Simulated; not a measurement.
# CsNa (built on the sites of a database entry of LiAg): cost and accuracy of phonon frequencies, part 2 of 4

Which level is worth its cost for the vibrations of CsNa (built on the sites of a database entry of LiAg)?

DFT PBEsol, scalar-relativistic, plane waves, PAW (the session's first sound run).

So far. Step 3 (Bringing the structure to rest, k-mesh 8×8×8): Little changed from the start: no atom moved by 0.005 Å and no cell edge by 0.1 %.

The structure was built from a prototype and need not be the compound's stable phase.

**4. Relaxing to small forces for the phonons**

Phonons need a cell at rest on their own settings, so the relaxation is repeated with tight tolerances on forces and stress on the k mesh and occupations of the first response run.

File input.yaml:

```yaml
crystal:
  lattice:
    - [5.0949359992, 0.0, 0.0]
    - [0.0, 5.0949359992, 0.0]
    - [0.0, 0.0, 5.0949359992]
  atoms:
    - { symbol: Cs, position: [0.0, 0.0, 0.0] }
    - { symbol: Na, position: [0.5, 0.5, 0.5] }
kpoints:
  mp_grid: { grid: [8, 8, 8] }
hamiltonian:
  xc: pbesol
scf:
  occupations: { method: methfessel_paxton, width: 0.2 }
output:
  forces: true
  stress: true
  eigenvalues: true
relax:
  adjacent_minimum: "off"
  f_tol: 0.001
  max_steps: 60
  cell: { stress_tol: 0.01 }
```

Command:

```sh
> dft run input.yaml --threads 8 --pin off --max-ram 14336MiB --backend cpu --events-out ev --progress --plain --runs-dir out
```

Numbers of over 12 decimals in the logs are rounded to 6 here.

Output:

```text
[...]
Crystal: 2 atoms, lattice volume = 132.256 Å³
Basis set: ecut = 420 eV, 2553 PW (Γ), exchange–correlation on 72×72×72 points (8 copies of the dense FFT grid, shifted against one another)
Bands: 13, of which v1, the nominal top of the filled ones, is band 9 counted from 1 (8 counted from 0)
Symmetry: 48 space group operations
[...]
k-points: 35 of 512
[...]
k-point 34: bands = [... 5 lower, -7.7934, -7.7934, -7.7934, 3.0850, 3.0850, 3.0850, 4.1643, 5.8084]
--- Relaxed structure (1 steps of the walk, 1 accepted, 1 SCFs on fresh bases) ---
[...]
cell:  # Å, volume = 132.2562 Å³
    - [5.0949359992, 0.0, 0.0]
    - [0.0, 5.0949359992, 0.0]
    - [0.0, 0.0, 5.0949359992]
  atoms:
    - { symbol: Cs, position: [0.0, 0.0, 0.0] }
    - { symbol: Na, position: [0.5, 0.5, 0.5] }
[key lines of the parts left out:]
SCF converged after 6 iterations
Free energy (F): -7061.627583 eV
Fermi energy:    2.407687 eV
P = ⅓ Tr σ = 0.0033 GPa (0.033 kbar)
```

The job ended after 1.3 s (8 threads of Arm Neoverse V2, shared host; peak memory 0.48 GiB).

Little changed from the start: no atom moved by 0.005 Å and no cell edge by 0.1 %.

Numbers from this step:

```
pressure : 0.003302 GPa
```

The forces vanish by symmetry and the pressure is 0.003 GPa, within the tolerances set. The cell now holds 66.13 Å³/atom.

**5. Phonons at this level, spin none, level PBEsol, PAW**

Phonons at the base level, against which the other rungs are read.

input.yaml, the sections that differ from step 4:

```yaml
output:
  eigenvalues: true
phonons:
  method: dfpt
  qmesh: [2, 2, 2]
  temperatures: { t_max: 1000, t_step: 50 }
  qpath:
    path:
      - [[0.0, 0.0, 0.0], [0.0, 0.5, 0.0], [0.5, 0.5, 0.0], [0.0, 0.0, 0.0], [0.5, 0.5, 0.5], [0.0, 0.5, 0.0]]
      - [[0.5, 0.5, 0.5], [0.5, 0.5, 0.0]]
    npoints: 10
# crystal, kpoints, hamiltonian, scf: as in step 4
# relax: removed
```

Output:

```text
[...]
Crystal: 2 atoms, lattice volume = 132.256 Å³
Basis set: ecut = 420 eV, 2553 PW (Γ), exchange–correlation on 72×72×72 points (8 copies of the dense FFT grid, shifted against one another)
Bands: 13, of which v1, the nominal top of the filled ones, is band 9 counted from 1 (8 counted from 0)
Symmetry: 48 space group operations
k-points: 35 of 512
[...]
SCF iter   1: F=—  HF=-7061.631781 eV  |F-HF|=—  |Δ(HF+E_count)|=         —  Δρ=1.65e-3  dr2=1.38e-2  ethr=1.77e-3  ⟨swp⟩=6.0  Hψ=2736  notcnv=0
[...]
SCF iter  10: F=-7061.627583 eV  HF=-7061.627583 eV  |F-HF|=6.37e-12  |Δ(HF+E_count)|=  8.09e-11  S|Δr|=    0.00e0  Δρ=5.72e-8  dr2=5.61e-12  ethr=1.00e-12  ⟨swp⟩=4.1  Hψ=2263  notcnv=0
SCF 1 converged in 10 iterations: F = -7061.627583 eV  dr2 = 5.61e-12
[...]
SCF iter   1: F=—  HF=-7061.627584 eV  |F-HF|=—  |Δ(HF+E_count)|=         —  Δρ=3.81e-7  dr2=7.84e-11  ethr=8.52e-8  ⟨swp⟩=3.4  Hψ=4321  notcnv=0
eigensolver tolerance schedule: the retry pair's looser diagonalisation over-reported the residual by 195466.75 of it (diagonalisation noise at an unbounded share of the residual, at the tolerance the schedule requests for it); recorded, not acted on — ethr = c·dr2/N_el stays at c = 1.0e-1
[...]
SCF iter   2: F=—  HF=-7061.627583 eV  |F-HF|=—  |Δ(HF+E_count)|=   1.05e-6  S|Δr|=    0.00e0  Δρ=2.89e-7  dr2=4.14e-11  ethr=1.00e-12  ⟨swp⟩=3.2  Hψ=1101  notcnv=0
[...]
SCF iter   4: F=-7061.627583 eV  HF=-7061.627583 eV  |F-HF|=0.00e0  |Δ(HF+E_count)|=  6.37e-12  S|Δr|=    0.00e0  Δρ=2.13e-8  dr2=7.92e-13  ethr=1.00e-12  ⟨swp⟩=2.4  Hψ=1081  notcnv=0
SCF 2 converged in 4 iterations: F = -7061.627583 eV  dr2 = 7.92e-13
phonons: the bands overlap, so this run is a metal and interpolates without the dipole-dipole term. If the crystal is really an insulator or semiconductor, its LO-TO splitting is missing
NSCF: frozen V_eff on 35 k-points
[...]
DFPT response loops at q = (0, 0, 0) (fractional): preconditioner auto → Kerker (q_TF=auto, 1.957 Å⁻¹) (partly filled bands, converged f_vac=0.000); β = 1.00, the filter's whole step (`scf.mixing.beta` (0.50) is not read by the response loops under this deck's `scf.mixing.preconditioner`; to damp them name `kerker` or `kerker_dos`, under which they read `scf.mixing.beta`, and type it under 1.00, their step now; both keys bind the ground state too); Broyden in place of MSR1
[...]
SCF converged after 10 iterations
[...]
Free energy (F): -7061.627583 eV
[...]
Internal energy: -7061.630772 eV  (E = F + TS)
E sigma→0 (E₀):  -7061.628381 eV
Entropy (-TS):   0.003189 eV (1.595 meV/atom)
Fermi energy:    2.407688 eV
[...]
--- Band table (eV; the first three rows and the last of 35) ---
  k-point 0: bands = [... 5 lower, -7.6808, -7.6808, -7.6808, 0.2650, 3.9174, 3.9174, 6.2346, 6.2346]
  k-point 1: bands = [... 5 lower, -7.7045, -7.6787, -7.6787, 0.3851, 3.8312, 3.9835, 5.9104, 5.9104]
  k-point 2: bands = [... 5 lower, -7.7606, -7.6737, -7.6737, 0.7287, 3.3998, 4.1679, 5.4780, 5.4780]
  k-point 34: bands = [... 5 lower, -7.7934, -7.7934, -7.7934, 3.0850, 3.0850, 3.0850, 4.1643, 5.8084]
--- Phonons (Γ-DFPT): 2 representative perturbations + reference (Σ response iterations 6) ---
  ASR residual: 1.453e-5 → 0.000e0 eV/Å²; symmetrization residual: 1.049e-5 eV/Å²
  ASR residual per site (eV/Å²): 7.63e-6 1.45e-5
  Γ frequencies (cm⁻¹): 0.00 0.00 0.00 79.88 79.88 79.88
--- Phonons (arbitrary-q DFPT): 4 irreducible q on the 2×2×2 mesh ---
  q = [0.0000, 0.0000, 0.0000] (star 1, of the zone-centre solve; hermiticity 4.56e-5, symmetrization 8.20e-12): -0.00 -0.00 -0.00 79.88 79.88 79.88
  q = [0.0000, 0.0000, -0.5000] (star 3, 4 solved perturbations in 400 linear systems a pass and spin channel, the states on 125 of 512 k-point pairs; hermiticity 2.18e-9, symmetrization 9.92e-10): 29.00 29.00 38.66 49.59 73.47 73.47
[...]
q = [-0.5000, -0.5000, -0.5000] (star 1, 2 solved perturbations on 75 of 512 k-point pairs; hermiticity 6.54e-13, symmetrization 1.01e-12): 42.10 42.10 42.10 60.93 60.93 60.93
  sum rule: each row above includes the acoustic sum rule's correction from the zone centre's row sums; it moved no ω² by more than (0.41 cm⁻¹)²
  mesh force constants: q→R imaginary residual 2.41e-17; ASR residual 1.453e-5 → 0.000e0 eV/Å²; symmetrization residual 6.661e-16 eV/Å²
  interpolated dispersion: 62 rows × 6 modes
  density of states and harmonic sums: on the 12×12×12 q-mesh, interpolated from the force constants of a 2×2×2 supercell (no non-analytic term)
  largest difference from the sums on the solved wave vectors: F 3.71e-2 eV, S 6.68e-5 and C_V 2.98e-5 eV/K
  zero-point energy: 0.017563 eV/cell   skipped modes (ω ≤ 0): 7, of them read as no rigid motion or as one in doubt: 4 (2.778e-2 modes/cell left out, lowest -5.43 cm⁻¹)   left out of the sums: 4.92e-3 of the cell's modes: C_V's classical limit lies that fraction below 3 k_B per atom; for a crystal, a wire or a layer, F and S can be off by more, and a phonons.interpolated_qmesh denser along its periods is the remedy for the sampling
```

The job ended after 21 s (8 threads; peak memory 0.96 GiB; 2.5 min of CPU time).

In the SCF lines HF is the Harris–Foulkes energy and dr2 the Hartree energy of the density residual, in eV; the loop may stop once dr2 is under the threshold and the program's other checks hold. Hψ counts applications of the Hamiltonian.

Numbers from this step:

| Item | Value |
| --- | --- |
| sum-rule residual before enforcement | 1.45e-5 eV/Å² |
| lowest frequency on the path | -5.431 cm⁻¹ |
| point group | m-3m |
| highest frequency on the path or at a solved wavevector | 79.9 cm⁻¹ |
| highest optical mode at the zone centre (no LO-TO term) | 79.88 cm⁻¹ |
| lowest optical zone-centre mode | 79.88 cm⁻¹ |
| lowest mode on the q mesh (acoustic modes at Γ apart) | 3.36 cm⁻¹ |

Patterns of degenerate modes are one choice out of their space. Modes at Γ, with each element's share of the kinetic energy:

```
mode  frequency (cm⁻¹)  symmetry  Cs %  Na %
   1               0.0  acoustic    85    15
   2               0.0  acoustic    85    15
   3               0.0  acoustic    85    15
   4              79.9       T1u    15    85
   5              79.9       T1u    15    85
   6              79.9       T1u    15    85
```

Displacements in mode 6 (79.9 cm⁻¹), the largest set to 1:
```
Cs1 -0.17  0.00  0.00
Na2  1.00  0.00  0.00
```

Interpolated from a 2×2×2 q mesh. Phonon branches along the path, in cm⁻¹:

```
    point  branch 1  branch 2  branch 3  branch 4  branch 5  branch 6
        Γ         0         0         0        80        80        80
  halfway        20        20        22        68        77        77
        X        29        29        39        50        74        74
  halfway        15        28        28        63        72        76
        M         3         3        26        70        70        78
  halfway        -5        24        35        64        74        76
        Γ         0         0         0        80        80        80
  halfway        23        23        32        68        71        71
        R        42        42        42        61        61        61
  halfway        17        30        35        64        68        73
        X        29        29        39        50        74        74
jump to R        42        42        42        61        61        61
  halfway        27        27        35        67        67        70
        M         3         3        26        70        70        78
```

The phonon branches as a text plot (rows in cm⁻¹):

```
     78 |****        ******   *******                           *
     75 |  * ********      ****     ****            ******    **
     71 |         ***********  *     ** *          * ***     * **
     67 |   *        **  *    *        ******     ***       ***
     64 |    *      *     ****              **  ******     **
     60 |     *    *                         ****     *   *
     57 |         *                                    *
     53 |
     50 |      ***                                      **
     46 |
     43 |                                    ****         *
     39 |       **                          **  ****    ** **
     35 |      *  *        ***             *     *  *  *   * *
     32 |          *          *        **   *     *****     *
     28 |     ********    *          **  ***      *    ***   ***
     25 |    **     * ******** *        *                       *
     21 |   **    *      *    *     *              *   *
     18 |          * *         **      *            * *       *
     14 |  *          *              **              *
     11 | **        *   *       *  *                           *
      7 | *          **          *  *                           *
      3 |*             **          *
      0 |                        **
     -4 |                ********
         Γ      X      M          Γ            R        X|R     M
```

Acoustic zeros apart, the lowest mode solved is real, 3.4 cm⁻¹.

**6. Relaxation at the next level, spin none, level LDA, PAW**

LDA is the simplest rung. It overbinds, so a smaller cell is to be expected. The cell is relaxed at this level first, starting from the base cell; the level goes from PBEsol, PAW to LDA, PAW.

This step: DFT LDA, scalar-relativistic, plane waves, PAW.

input.yaml, the sections that differ from step 5:

```yaml
hamiltonian:
  xc: lda
output:
  forces: true
  stress: true
  eigenvalues: true
relax:
  adjacent_minimum: "off"
  f_tol: 0.001
  max_steps: 60
  cell: { stress_tol: 0.01 }
# crystal, kpoints, scf: as in step 5
# phonons: removed
```

Output:

```text
[...]
Crystal: 2 atoms, lattice volume = 132.256 Å³
Basis set: ecut = 420 eV, 2553 PW (Γ)
Bands: 13, of which v1, the nominal top of the filled ones, is band 9 counted from 1 (8 counted from 0)
Symmetry: 48 space group operations
[...]
k-points: 35 of 512
[...]
k-point 34: bands = [... 5 lower, -7.4124, -7.4124, -7.4124, 3.3997, 3.3997, 3.3997, 4.6387, 6.5352]
--- Relaxed structure (5 steps of the walk, 5 accepted, 1 SCFs on fresh bases) ---
[...]
cell:  # Å, volume = 119.0563 Å³
    - [4.919460, 0, 0]
    - [0, 4.919460, 0.0]
    - [0, 0.0, 4.919460]
  atoms:
    - { symbol: Cs, position: [0, 0, 0] }
    - { symbol: Na, position: [0.5, 0.5, 0.5] }
[key lines of the parts left out:]
SCF converged after 5 iterations
Free energy (F): -6971.462358 eV
Fermi energy:    2.750852 eV
P = ⅓ Tr σ = 0.0009 GPa (0.009 kbar)
```

It took 3.1 s on 8 threads; peak memory 0.47 GiB; 20 s of CPU time.

Step by step:

```
step  energy less that of the first step (eV)  largest force component (eV/Å)  pressure (GPa)  volume (Å³)
   1                                   0.0000                          0.0000           -0.38       132.26
   2                                  -0.0036                          0.0000           -0.34       130.68
   3                                  -0.0167                          0.0000            0.07       117.34
   4                                  -0.0170                          0.0000           -0.01       119.28
   5                                  -0.0170                          0.0000            0.00       119.06
  6*                                  -0.0169                          0.0000            0.00       119.06
```

Relaxation steps marked * repeat the geometry before them on a plane-wave basis chosen anew for their cell, so energy and pressure can jump there.

Forces are held to the 48 operations that the run works with; a distortion that breaks them can't arise in this run.

```
conventional cell, symmetrised  before  after   change
                         a (Å)   5.095  4.919   -3.4 %
                         b (Å)   5.095  4.919   -3.4 %
                         c (Å)   5.095  4.919   -3.4 %
              volume (Å³/atom)   66.13  59.53  -10.0 %
```

The relaxed structure:

```
Cs Na
1.0
     4.91946    0.00000    0.00000
     0.00000    4.91946    0.00000
     0.00000    0.00000    4.91946
Cs Na
1 1
Cartesian
  0.0000 0.0000 0.0000
  2.4597 2.4597 2.4597
```

This step gave:

```yaml
pressure: 9.24e-4 GPa
volume_per_atom: 59.53 Å³
```

The volume is 59.53 Å³/atom, -10.0 % against the base level.

**7. Phonons at this level, spin none, level LDA, PAW**

Phonons at this level's own cell.

File input.yaml:

```yaml
crystal:
  lattice:
    - [4.9194598378, 0.0, 0.0]
    - [0.0, 4.9194598378, 0.0]
    - [0.0, 0.0, 4.9194598378]
  atoms:
    - { symbol: Cs, position: [0.0, 0.0, 0.0] }
    - { symbol: Na, position: [0.5, 0.5, 0.5] }
kpoints:
  mp_grid: { grid: [8, 8, 8] }
hamiltonian:
  xc: lda
scf:
  occupations: { method: methfessel_paxton, width: 0.2 }
output:
  eigenvalues: true
phonons:
  method: dfpt
  qmesh: [2, 2, 2]
  temperatures: { t_max: 1000, t_step: 50 }
  qpath:
    path:
      - [[0.0, 0.0, 0.0], [0.0, 0.5, 0.0], [0.5, 0.5, 0.0], [0.0, 0.0, 0.0], [0.5, 0.5, 0.5], [0.0, 0.5, 0.0]]
      - [[0.5, 0.5, 0.5], [0.5, 0.5, 0.0]]
    npoints: 10
```

Output:

```text
[...]
Crystal: 2 atoms, lattice volume = 119.056 Å³
Basis set: ecut = 420 eV, 2325 PW (Γ), exchange–correlation on 72×72×72 points (8 copies of the dense FFT grid, shifted against one another)
Bands: 13, of which v1, the nominal top of the filled ones, is band 9 counted from 1 (8 counted from 0)
Symmetry: 48 space group operations
k-points: 35 of 512
[...]
k-point 34: bands = [... 5 lower, -7.4124, -7.4124, -7.4124, 3.3997, 3.3997, 3.3997, 4.6387, 6.5352]
[...]
ASR residual: 1.258e-6 → 0.000e0 eV/Å²; symmetrization residual: 6.080e-6 eV/Å²
  ASR residual per site (eV/Å²): 9.26e-7 1.26e-6
  Γ frequencies (cm⁻¹): 0.00 0.00 0.00 85.63 85.63 85.63
--- Phonons (arbitrary-q DFPT): 4 irreducible q on the 2×2×2 mesh ---
[...]
interpolated dispersion: 62 rows × 6 modes
[...]
[key lines of the parts left out:]
SCF converged after 10 iterations
Free energy (F): -6971.462358 eV
Fermi energy:    2.750852 eV
```

It took 19 s on 8 threads; peak memory 0.86 GiB.

The highest optical mode at the zone centre (no LO-TO term) is 85.6 cm⁻¹, +5.8 cm⁻¹ against the base run, at a volume -10.0 % from the base. Acoustic zeros apart, the lowest mode solved is slightly imaginary, 5.1i cm⁻¹, too near zero to call.

**8. Relaxation at the next level, spin none, level PBE, PAW**

PBE is the common GGA; it tends to give cells a little large. The cell is relaxed at this level first, starting from the base cell; the level goes from PBEsol, PAW to PBE, PAW.

This step: DFT PBE, scalar-relativistic, plane waves, PAW.

input.yaml, the sections that differ from step 7:

```yaml
crystal:
  lattice:
    - [5.0949359992, 0.0, 0.0]
    - [0.0, 5.0949359992, 0.0]
    - [0.0, 0.0, 5.0949359992]
  atoms:
    - { symbol: Cs, position: [0.0, 0.0, 0.0] }
    - { symbol: Na, position: [0.5, 0.5, 0.5] }
hamiltonian:
  xc: pbe
output:
  forces: true
  stress: true
  eigenvalues: true
relax:
  adjacent_minimum: "off"
  f_tol: 0.001
  max_steps: 60
  cell: { stress_tol: 0.01 }
# kpoints, scf: as in step 7
# phonons: removed
```

Output:

```text
[...]
Crystal: 2 atoms, lattice volume = 132.256 Å³
Basis set: ecut = 420 eV, 2553 PW (Γ), exchange–correlation on 72×72×72 points (8 copies of the dense FFT grid, shifted against one another)
Bands: 13, of which v1, the nominal top of the filled ones, is band 9 counted from 1 (8 counted from 0)
Symmetry: 48 space group operations
[...]
k-points: 35 of 512
[...]
k-point 2: bands = [... 5 lower, -8.0419, -7.9728, -7.9728, 0.5702, 3.1776, 3.9973, 5.1865, 5.1865]
  k-point 34: bands = [... 5 lower, -8.0692, -8.0692, -8.0692, 2.9122, 2.9122, 2.9122, 3.7841, 5.4629]
--- Relaxed structure (4 steps of the walk, 4 accepted, 1 SCFs on fresh bases) ---
[...]
cell:  # Å, volume = 140.6693 Å³
    - [5.200755, 0, 0]
    - [0, 5.200755, 0]
    - [0, 0, 5.200755]
  atoms:
    - { symbol: Cs, position: [0, 0, 0] }
    - { symbol: Na, position: [0.5, 0.5, 0.5] }
[key lines of the parts left out:]
SCF converged after 10 iterations
Free energy (F): -7157.139333 eV
Fermi energy:    2.204996 eV
P = ⅓ Tr σ = 0.0006 GPa (0.006 kbar)
```

Elapsed: 2.7 s, on 8 threads; peak memory 0.51 GiB; 18 s of CPU time.

The steps of the relaxation:

```
step  energy less that of the first step (eV)  largest force component (eV/Å)  pressure (GPa)  volume (Å³)
   1                                   0.0000                          0.0000            0.23       132.26
   2                                  -0.0013                          0.0000            0.20       133.23
   3                                  -0.0058                          0.0000            0.01       140.17
   4                                  -0.0058                          0.0000            0.00       140.67
  5*                                  -0.0059                          0.0000            0.00       140.67
```

Relaxation steps marked * repeat the geometry before them on a plane-wave basis chosen anew for their cell, so energy and pressure can jump there.

Forces are held to the 48 operations that the run works with; a distortion that breaks them can't arise in this run.

```
conventional cell, symmetrised  before  after  change
                         a (Å)   5.095  5.201  +2.1 %
                         b (Å)   5.095  5.201  +2.1 %
                         c (Å)   5.095  5.201  +2.1 %
              volume (Å³/atom)   66.13  70.33  +6.4 %
```

The relaxed structure:

```cif
data_structure
_symmetry_space_group_name_H-M 'P 1'
_symmetry_Int_Tables_number 1
_cell_length_a 5.2008
_cell_length_b 5.2008
_cell_length_c 5.2008
_cell_angle_alpha 90.000
_cell_angle_beta 90.000
_cell_angle_gamma 90.000
_cell_volume 140.67
loop_
_atom_site_label
_atom_site_type_symbol
_atom_site_fract_x
_atom_site_fract_y
_atom_site_fract_z
_atom_site_occupancy
Cs1 Cs 0.00000 0.00000 0.00000 1
Na2 Na 0.50000 0.50000 0.50000 1
```

The volume is 70.33 Å³/atom, +6.4 % against the base level.

[end of part 2 of 4]

[Logs are printed without paths, hosts, clocks, repeated set-up lines and the standing remarks that a program may print on its own settings, such as how far it seeks lower states.]

[Hosts, paths, dates, database ids (printed as entryN), source tags and the programs' standing remarks are cut or masked in the printed files.]
